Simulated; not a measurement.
# Simulated STM of antimonene, 3 layers, AA', part 2 of 3

Wanted: filled- and empty-state images of antimonene, 3 layers, AA'.

Plane-wave DFT, r2SCAN-D4, built-in PAW (the session's first sound run).

So far. Step 2 (Relaxing the slab): The lattice constant a goes from 4.120 to 4.082 Å.

## Step 3: Band densities for the images

This step: plane-wave DFT, r2SCAN-D4, built-in PAW; Tersoff-Hamann images.

In the Tersoff-Hamann model the current follows the density of the states between the Fermi level and the bias, at the tip's place. That density is a faint tail, so the mesh is dense, empty bands are added and converged tightly, and narrow windows give the spectrum.

The cell differs from the one that the last finished run ended in (c 52.950 → 30.561 Å).

input.yaml

```yaml
crystal:
  lattice:
    - [4.0820186975, 0.0, 0.0]
    - [-2.0410093488, 3.5351318908, 0.0]
    - [0.0, 0.0, 30.5611992527]
  atoms:
    - { symbol: Sb, position: [0.6666666667, 0.3333333333, 0.2781304467] }
    - { symbol: Sb, position: [0.3333333333, 0.6666666667, 0.3311218135] }
    - { symbol: Sb, position: [0.3333333333, 0.6666666667, 0.4734903348] }
    - { symbol: Sb, position: [0.6666666667, 0.3333333333, 0.5265096652] }
    - { symbol: Sb, position: [0.6666666667, 0.3333333333, 0.6688781865] }
    - { symbol: Sb, position: [0.3333333333, 0.6666666667, 0.7218695533] }
kpoints:
  mp_grid: { grid: [18, 18, 1] }
hamiltonian:
  xc: r2scan
  dispersion: d4
scf:
  occupations: { method: fermi_dirac, width: 0.05 }
  convergence: { dr2_threshold: 1.0e-09 }
  n_extra_bands: 13
efield:
  axis: 3
  dipole_correction: true
  ramp_position: 0.97
  ramp_width: 0.06
output:
  band_densities:
    - { e_range: [-0.8, 0] }
    - { e_range: [-2.0, 0] }
    - { e_range: [-3.0, 0] }
    - { e_range: [0, 0.8] }
    - { e_range: [0, 2.0] }
    - { e_range: [0, 3.0] }
    - { e_range: [-3.0, -2.8] }
    - { e_range: [-2.8, -2.6] }
    - { e_range: [-2.6, -2.4] }
    - { e_range: [-2.4, -2.2] }
    - { e_range: [-2.2, -2.0] }
    - { e_range: [-2.0, -1.8] }
    - { e_range: [-1.8, -1.6] }
    - { e_range: [-1.6, -1.4] }
    - { e_range: [-1.4, -1.2] }
    - { e_range: [-1.2, -1.0] }
    - { e_range: [-1.0, -0.8] }
    - { e_range: [-0.8, -0.6] }
    - { e_range: [-0.6, -0.4] }
    - { e_range: [-0.4, -0.2] }
    - { e_range: [-0.2, 0.0] }
    - { e_range: [0.0, 0.2] }
    - { e_range: [0.2, 0.4] }
    - { e_range: [0.4, 0.6] }
    - { e_range: [0.6, 0.8] }
    - { e_range: [0.8, 1.0] }
    - { e_range: [1.0, 1.2] }
    - { e_range: [1.2, 1.4] }
    - { e_range: [1.4, 1.6] }
    - { e_range: [1.6, 1.8] }
    - { e_range: [1.8, 2.0] }
    - { e_range: [2.0, 2.2] }
    - { e_range: [2.2, 2.4] }
    - { e_range: [2.4, 2.6] }
    - { e_range: [2.6, 2.8] }
    - { e_range: [2.8, 3.0] }
  band_residual_tolerance: 0.0001
  dos: { projected: true, e_range: [-5, 4] }
  write_potential: true
  write_density: true
  volumetric_format: npy
```

Run with:

```
$ dft run input.yaml --threads 4 --pin off --max-ram 6144MiB --backend cpu --events-out ev --progress --plain --runs-dir out
```

Numbers of over 12 decimals in the logs are rounded to 6 here.

The program printed:

```text
[...]
Crystal: 6 atoms, lattice volume = 441.013 Å³
Basis set: ecut = 500 eV, 11265 PW (Γ), exchange–correlation on 120×120×900 points (64 copies of the dense FFT grid, shifted against one another)
Bands: 58, of which v1, the nominal top of the filled ones, is band 45 counted from 1 (44 counted from 0)
Symmetry: 6 space group operations
k-points: 37 of 324 (time reversal used)
[...]
SCF iter   1: F=—  HF=-38994.919231 eV  |F-HF|=—  |Δ(HF+E_count)|=         —  Δρ=3.34e-3  dr2=3.04e-2  dr2_τ=1.08e-2  ethr=1.77e-3  p=0.000 e·Å  D=5.90e-14 V/Å  ΔV_dip=-0.00 eV  dr2_dipole=2.40e-8  V_vac-E_F(+/−)=4.51/4.51 eV  ⟨swp⟩=10.4  Hψ=10470  notcnv=0  defer=57
efield: sawtooth ramp at fractional position 0.9700 (set: `efield.ramp_position`, or a place that a band, a saddle search or an elastic batch's reference lends), width 0.0600; the density the first Hamiltonian is built on has a dipole p = 0.000 e·Å; the dipole correction subtracts the counter field D = 5.90e-14 V/Å, which shifts the + side's vacuum level by -0.00 eV against the − side's; the planar-averaged density in the ramp window peaks in size at 1.7e-5 e/Å³
[...]
SCF iter   2: F=—  HF=-38994.949822 eV  |F-HF|=—  |Δ(HF+E_count)|=   3.06e-2  Δρ=1.49e-3  dr2=1.21e-2  dr2_τ=1.27e-4  ethr=3.37e-5  p=0.000 e·Å  D=3.20e-5 V/Å  ΔV_dip=-0.00 eV  dr2_dipole=7.53e-8  V_vac-E_F(+/−)=4.39/4.39 eV  ⟨swp⟩=2.0  Hψ=4478  notcnv=0  defer=148
[...]
SCF iter  14: F=-38994.952208 eV  HF=-38994.952208 eV  |F-HF|=5.09e-11  |Δ(HF+E_count)|=  3.06e-10  Δρ=1.01e-8  dr2=2.86e-12  dr2_τ=1.22e-14  ethr=1.00e-12  p=-0.000 e·Å  D=-4.31e-8 V/Å  ΔV_dip=0.00 eV  dr2_dipole=5.94e-14  V_vac-E_F(+/−)=4.39/4.39 eV  ⟨swp⟩=5.8  Hψ=5494  notcnv=0
SCF 1 converged in 14 iterations: F = -38994.952208 eV  dr2 = 2.86e-12
[...]
NSCF: frozen V_eff on 15 k-points
efield: sawtooth ramp at fractional position 0.9700 (kept from the solve that this one continues, or follows in the run), width 0.0600; the density the first Hamiltonian is built on has a dipole p = -0.000 e·Å; the dipole correction subtracts the counter field D = -4.31e-8 V/Å, which shifts the + side's vacuum level by +0.00 eV against the − side's; the planar-averaged density in the ramp window peaks in size at 8.0e-8 e/Å³
[...]
SCF converged after 14 iterations
an eigenvalue changed by more than its tolerance at an iteration that met the thresholds in force, so the SCF went on 2 times, its first undamped step at iteration 12: the last check found none over its tolerance
Free energy (F): -38994.952208 eV
[...]
Internal energy: -38994.952206 eV  (E = F + TS)
E sigma→0 (E₀):  -38994.952207 eV
Entropy (-TS):   -0.000002 eV (-0.000 meV/atom)
Fermi energy:    1.477920 eV
Dipole field:    D = 0.000000 V/Å  (p = 0.000000 e·Å, saw-weighted, corrected)
Work function:   Φ+ = 4.3869 eV   Φ− = 4.3869 eV
Levels:          The Fermi level and band energies are counted from a zero that moves with the ramp; work functions are not
[...]
--- Band table (eV; the first three rows and the last of 37) ---
  k-point 0: bands = [... 41 lower, 0.7778, 0.7963, 0.7963, 0.8068, 2.6852, 2.9431, 3.1242, 3.7634, ... 9 higher]
  k-point 1: bands = [... 41 lower, 0.6692, 0.6917, 0.7103, 0.8358, 2.9932, 3.2227, 3.3890, 3.6898, ... 9 higher]
  k-point 2: bands = [... 41 lower, 0.4481, 0.4707, 0.4892, 0.8508, 3.0833, 3.2166, 3.3309, 3.9263, ... 9 higher]
  k-point 36: bands = [... 41 lower, -1.1097, -1.1097, -0.8556, -0.8556, 2.2346, 2.4787, 2.7159, 4.2707, ... 9 higher]
--- Band densities, each state counted as filled ---
  window                                       electrons  max residual (eV)  cut levels
  e_range: [-0.8, 0]                            0.635802             1.2e-6           0
  e_range: [-2, 0]                              6.259259             1.2e-6           0
  e_range: [-3, 0]                             11.462963             2.0e-6           0
  e_range: [0, 0.8]                             0.271605             6.3e-6           0
  e_range: [0, 2]                               6.092593             8.9e-6           0
  e_range: [0, 3]                              12.746914             8.2e-6           0
  e_range: [-3, -2.8]                           0.876543             2.0e-6           0
  e_range: [-2.8, -2.6]                         0.777778             1.9e-6           0
  e_range: [-2.6, -2.4]                         1.135802             1.1e-6           0
  e_range: [-2.4, -2.2]                         1.117284             1.2e-6           0
  e_range: [-2.2, -2]                           1.296296             1.5e-6           0
  e_range: [-2, -1.8]                           1.395062             6.8e-7           0
  e_range: [-1.8, -1.6]                         1.481481             6.4e-7           0
  e_range: [-1.6, -1.4]                         0.629630             6.5e-7           0
  e_range: [-1.4, -1.2]                         1.117284             1.2e-6           0
  e_range: [-1.2, -1]                           0.666667             1.2e-6           0
  e_range: [-1, -0.8]                           0.333333             1.0e-6           0
  e_range: [-0.8, -0.6]                         0.635802             1.2e-6           0
  e_range: [-0.6, -0.4]                         0.000000                  -           0
  e_range: [-0.4, -0.2]                         0.000000                  -           0
  e_range: [-0.2, 0]                            0.000000                  -           0
  e_range: [0, 0.2]                             0.000000                  -           0
  e_range: [0.2, 0.4]                           0.000000                  -           0
  e_range: [0.4, 0.6]                           0.037037             5.2e-6           0
  e_range: [0.6, 0.8]                           0.234568             6.3e-6           0
  e_range: [0.8, 1]                             0.419753             7.0e-6           0
  e_range: [1, 1.2]                             0.907407             7.0e-6           0
  e_range: [1.2, 1.4]                           1.185185             7.1e-6           0
  e_range: [1.4, 1.6]                           1.228395             8.3e-6           0
  e_range: [1.6, 1.8]                           1.154321             8.9e-6           0
  e_range: [1.8, 2]                             0.925926             7.0e-6           0
  e_range: [2, 2.2]                             0.870370             8.8e-6           0
  e_range: [2.2, 2.4]                           1.185185             7.7e-6           0
  e_range: [2.4, 2.6]                           1.296296             8.9e-6           0
  e_range: [2.6, 2.8]                           1.598765             8.2e-6           0
  e_range: [2.8, 3]                             1.703704             7.2e-6           0
```

The job ended after 2.1 min (4 threads of Arm Neoverse V1, shared host; peak memory 2.3 GiB).

This step gave:

* dipole along the normal: 4.33e-7 e·Å
* decay constant at -0.8 V: 1.146 Å⁻¹
* decay constant at -2 V: 1.253 Å⁻¹
* decay constant at -3 V: 1.284 Å⁻¹
* decay constant at +0.8 V: 1.108 Å⁻¹
* decay constant at +2 V: 1.004 Å⁻¹
* decay constant at +3 V: 0.9373 Å⁻¹

Tip height over the top atom over a1 and a2. Constant current at the density 7.611e-06 e/Å^3, sample bias +0.8 V.

Ten even steps from '0' (3.46 Å) to '9' (3.56 Å), each cell a mean:
```
999887655432211112234567789999
998876654322111112334567789999
888765543211101112344567788999
776654332110000112344567788888
665543221000000112344566777777
554332110000000112334556666666
443221100000000112334455555554
332111000000000112233444444443
221100000000001112223333333322
111100000000011111222222222221
111111111111111111111111111111
111122222221111111111001111111
222223332222221111000000001111
333334433333221110000000011122
444555554443322110000000112233
555666655543322110000001123344
667777666544322110000112234456
788887776554322110011123345667
888888776554322111111234456778
999998876544321111122345567889
999998776543221111223445678899
999988765443221111233456788999
```
Columns: a1 from 0 to 0.967; rows upwards: a2 from 0 to 0.967.

Tip height over the top atom over a1 and a2. Constant current at the density 5.719e-04 e/Å^3, sample bias +3 V.

Ten even steps from '_' (3.44 Å) to '@' (3.54 Å), each cell a mean:
```
______..::::--==++****######%%%%######****++==--::....______
__....::----==++**####%%%%%%%%%%%%####****++==--::....______
....::--==++++**####%%%%%%%%%%%%%%%%##****++==--::......__..
::----==++**####%%%%@@@@@@@@@@%%%%%%##****++==--::::......::
--====++**####%%%%@@@@@@@@@@@@@@%%%%##****++==----::::::::::
==++****##%%%%@@@@@@@@@@@@@@@@@@%%%%##****++==--------------
++****##%%%%@@@@@@@@@@@@@@@@@@%%%%%%##**++++====--------====
****##%%%%@@@@@@@@@@@@@@@@@@@@%%%%####**++++============++++
####%%%%%%@@@@@@@@@@@@@@@@@@%%%%%%##****++++========++++++**
####%%%%@@@@@@@@@@@@@@@@@@%%%%%%####****++++++++++++++++****
####%%%%%%%%@@@@@@@@@@%%%%%%%%####****++++++++++++++++****##
######%%%%%%%%%%%%%%%%%%########****++++++++++++++++******##
############################******++++++++++++++++++********
******************************++++++++++++++++++++++++******
++++++++++++++++++++++++++++++++++++++++++++++++++++++++++++
====================++++++++++++++++++++++++++++++++++++++==
------------------==========++++++++++++++++++++==========--
::::::::::::::::----======++++++++++++++++++++======------::
............::::----======++++++++++++++++++======----::::::
________....::::----====++++************++++====----::......
________....::::--==++++****************++++====--::....____
________..::::--==++++****##########****++++==----::..______
```
Columns: a1 from 0 to 0.967; rows upwards: a2 from 0 to 0.967.

Tip height over the top atom over a1 and a2. Constant current at the density 1.176e-04 e/Å^3, sample bias -2 V.

Ten even steps from '0' (3.26 Å) to '9' (3.71 Å), each cell a mean:
```
222233445566667766665544332222
223344556677777777766554332222
233455667788888887766554332222
334556778889999888776554332222
345667788999999988766544322223
455678899999999988765543322233
556778999999999887765433222234
567788999999999877654432222334
567789999999988776544322222344
667888999999887765433211122345
667888999988877654332111122345
667788888887765543211000122345
566777777776654432110000122345
566677776665543221000000122344
555666655544332110000000122344
445555554433221100000001122334
444444443332211110000111122333
333333333222221111111112222233
222222222222222222222222222222
222222222333333333333333222222
222222233344444444444433322222
122223334455555555555443332222
```
Columns: a1 from 0 to 0.967; rows upwards: a2 from 0 to 0.967.

Tip height over the top atom over a1 and a2. Constant current at the density 1.354e-04 e/Å^3, sample bias -3 V.

Ten even steps from '_' (3.23 Å) to '@' (3.72 Å), each cell a mean:
```
::::::::--====++++++******########******++++====----::::::::
::::----====++++****##################****++++==----::::::::
::----==++++****####%%%%%%%%%%%%%%######**++++==----::::::::
----==++****####%%%%%%@@@@@@@@%%%%%%####**++++==----::::::::
--==++****##%%%%%%@@@@@@@@@@@@@@%%%%####**++====----::::::--
==++****##%%%%@@@@@@@@@@@@@@@@@@%%%%##****++==----::::::----
++++**##%%%%@@@@@@@@@@@@@@@@@@%%%%####**++====--::::::----==
++**####%%%%@@@@@@@@@@@@@@@@@@%%%%##**++++==--::::::::----==
++**##%%%%@@@@@@@@@@@@@@@@@@%%####**++====--::::::::::--==++
****##%%%%@@@@@@@@@@@@@@%%%%####**++====--::::....::::--==++
****##%%%%%%@@@@@@@@%%%%%%####**++====--::........::::--==++
****####%%%%%%%%%%%%%%####****++==--::::..____....::::--==++
++**##################****++====--::....________..::::--==++
++******########******++++==----::..____________..::::--==++
++++++**********++++++====--::::..______________..::::--====
==++++++++++++++======----::....______________....::::----==
================------::::::......________......::::::------
------------------::::::::::................::::::::::::----
::------::::::::::::::::::::::::::::::::::::::::::::::::::::
::::::::::::::::::--------------------------------::::::::::
::::::::::::::------==========++++++========--------::::::::
::::::::::------====++++++++******++++++++======----::::::::
```
Columns: a1 from 0 to 0.967; rows upwards: a2 from 0 to 0.967.

Density over a1 and a2. Constant height 3.5 Å over the top atom, sample bias +3 V.

Values in units of 1e-4 e/Å³, 12 rows by 16 columns, each cell a mean:
```
5.2 5.3 5.4 5.6 5.7 5.9 6.0 6.0 6.0 5.9 5.8 5.7 5.5 5.3 5.2 5.1
5.3 5.4 5.6 5.8 5.9 6.0 6.1 6.1 6.1 6.0 5.8 5.7 5.5 5.3 5.2 5.2
5.5 5.7 5.8 6.0 6.1 6.2 6.2 6.2 6.1 6.0 5.8 5.7 5.5 5.4 5.4 5.4
5.7 5.9 6.0 6.1 6.2 6.2 6.2 6.2 6.1 6.0 5.8 5.7 5.6 5.5 5.5 5.6
5.9 6.0 6.1 6.2 6.2 6.2 6.2 6.1 6.0 5.9 5.8 5.7 5.6 5.6 5.7 5.7
5.9 6.0 6.1 6.1 6.1 6.1 6.1 6.0 5.9 5.8 5.7 5.7 5.7 5.7 5.7 5.8
5.9 6.0 6.0 6.0 6.0 6.0 5.9 5.9 5.8 5.7 5.7 5.7 5.7 5.7 5.8 5.8
5.8 5.8 5.8 5.8 5.8 5.8 5.8 5.8 5.7 5.7 5.7 5.7 5.7 5.7 5.7 5.8
5.6 5.6 5.6 5.6 5.6 5.6 5.6 5.7 5.7 5.7 5.7 5.7 5.7 5.7 5.6 5.6
5.4 5.4 5.4 5.4 5.5 5.5 5.6 5.7 5.7 5.7 5.7 5.7 5.6 5.6 5.5 5.4
5.2 5.2 5.2 5.3 5.4 5.6 5.7 5.7 5.8 5.8 5.7 5.7 5.6 5.5 5.4 5.3
5.1 5.2 5.3 5.4 5.5 5.7 5.8 5.9 5.9 5.9 5.8 5.7 5.5 5.4 5.2 5.2
```
Columns: a1 from 0 to 0.967; rows upwards: a2 from 0 to 0.967.

Table of local density of states 4 A over the top atom by energy, zero at the Fermi level of the run, which the smearing sets inside the gap; values in e/(Å³ eV):

```
energy (eV)  mean over the cell  over Sb (atom 6)
      -2.90              3.3e-6            5.6e-6
      -2.70              2.1e-6            4.0e-6
      -2.30              4.0e-6            8.4e-6
      -2.10              6.6e-6            1.7e-5
      -1.70              3.0e-5            5.0e-5
      -1.50              8.3e-6            1.5e-5
      -1.30              4.3e-5            6.6e-5
      -0.90              4.3e-6            7.5e-6
      -0.70              4.0e-5            5.4e-5
      -0.50                   0                 0
      -0.10                   0                 0
       0.10                   0                 0
       0.50              1.8e-6            1.7e-6
       0.70              1.1e-5            1.0e-5
       0.90              2.4e-5            2.2e-5
       1.30              7.1e-5            6.6e-5
       1.50              9.4e-5            9.2e-5
       1.70              1.2e-4            1.2e-4
       2.10              9.7e-5            9.1e-5
       2.30              7.7e-5            8.4e-5
       2.70              1.8e-4            2.2e-4
       2.90              1.9e-4            2.4e-4
```

States from 0 to 0.8 eV. Planar mean of the window's density against height over the top atom:

```
height over the top atom (Å)  planar mean of the window's density (e/Å³)
                        1.50                                      3.9e-4
                        1.75                                      2.6e-4
                        2.00                                      1.7e-4
                        2.25                                      1.0e-4
                        2.50                                      6.3e-5
                        2.75                                      3.8e-5
                        3.00                                      2.2e-5
                        3.25                                      1.3e-5
                        3.50                                      7.6e-6
                        3.75                                      4.4e-6
                        4.00                                      2.5e-6
                        4.25                                      1.4e-6
                        4.50                                      8.2e-7
                        4.75                                      4.7e-7
                        5.00                                      2.7e-7
                        5.25                                      1.5e-7
                        5.50                                      8.5e-8
                        5.75                                      4.8e-8
                        6.00                                      2.7e-8
                        6.25                                      1.5e-8
                        6.50                                      8.7e-9
                        6.75                                      5.0e-9
```

Projected DOS per atom over height of the atomic layer and energy from the Fermi level. Layers: Sb Sb Sb Sb Sb Sb from below.

Ten even steps from '_' (0.00 states/eV) to '@' (1.30 states/eV), each cell a mean:
```
::::====::::
%%%%****%%%%
@@@@@@@@@@@@
%%%%%%%%%%%%
==++++++++==
####****####
##********##
::::----::::
____________
____________
____________
::::----::::
++++----++++
************
%%%%%%%%%%%%
############
++++++++++++
++++++++++++
++++****++++
##%%####%%##
............
____________
```
Columns: height of the atomic layer (Å) from 8.5 to 22.1 (not evenly spaced); rows upwards: energy from the Fermi level (eV) from -4.97 to 3.92.

Band density in the ca plane at fractional y = 0.333, with atoms of Sb within 0.2 Å of it.

Ten steps, logarithmic in the rise over the least value, from '0' (0.00 × 1e-2 Å⁻³) to '9' (2.27 × 1e-2 Å⁻³), each cell a mean:
```
32101344445776677753024666556654333221000000
21001233246775689874136787556653222211000000
11000121146767789985137886656652111110000000
00000111146868889985137887765652001110000000
11000122146776689975136886556652111111000000
22001233346775689864125787556653222211000000
43101345445675577653014666556654443321000000
54202456655665445432002443345554554321000000
54202467654554223321001221245555555421000000
54202467654554223321001221245555554321000000
53102456655665455542013444455554554321000000
```
Columns run along c (16.0 Å, from fractional 0.36 to 0.89 of the cell), rows up along a (4.1 Å). Atoms in or near the plane, at fractional coordinates: Sb at (0.53, 0.67), Sb at (0.67, 0.67).

Band density in the ca plane at fractional y = 0.333, with atoms of Sb within 0.2 Å of it.

Values in units of 1e-2 Å⁻³, 6 rows by 16 columns, each cell a mean:
```
0.7 0.3 0.9 2.5 4.7 5.6 4.0 1.1 5.2 4.7 4.6 1.9 0.7 0.2 0.0 0.0
0.2 0.2 0.3 2.0 4.1 6.9 8.2 2.1 9.6 5.9 3.7 1.2 0.2 0.1 0.0 0.0
0.3 0.2 0.4 2.0 4.1 6.2 7.3 1.9 8.9 4.8 4.0 1.3 0.3 0.1 0.0 0.0
1.0 0.4 1.3 2.7 4.6 4.7 2.8 0.8 3.6 4.3 4.4 2.2 1.0 0.2 0.0 0.0
2.1 0.7 2.6 3.5 2.8 1.2 0.6 0.3 0.7 1.4 3.0 3.5 2.0 0.3 0.0 0.0
1.8 0.6 2.3 3.3 3.2 1.8 0.9 0.4 1.0 2.0 3.3 3.2 1.8 0.3 0.0 0.0
```
Columns run along c (16.0 Å, from fractional 0.36 to 0.89 of the cell), rows up along a (4.1 Å). Atoms in or near the plane, at fractional coordinates: Sb at (0.53, 0.67), Sb at (0.67, 0.67).

(Part 2 of 3 ends here.)

[Logs are printed without paths, hosts, clocks, repeated set-up lines and the standing remarks that a program may print on its own settings, such as how far it seeks lower states.]

[Hosts, paths, dates, database ids (printed as entryN), source tags and the programs' standing remarks are cut or masked in the printed files.]
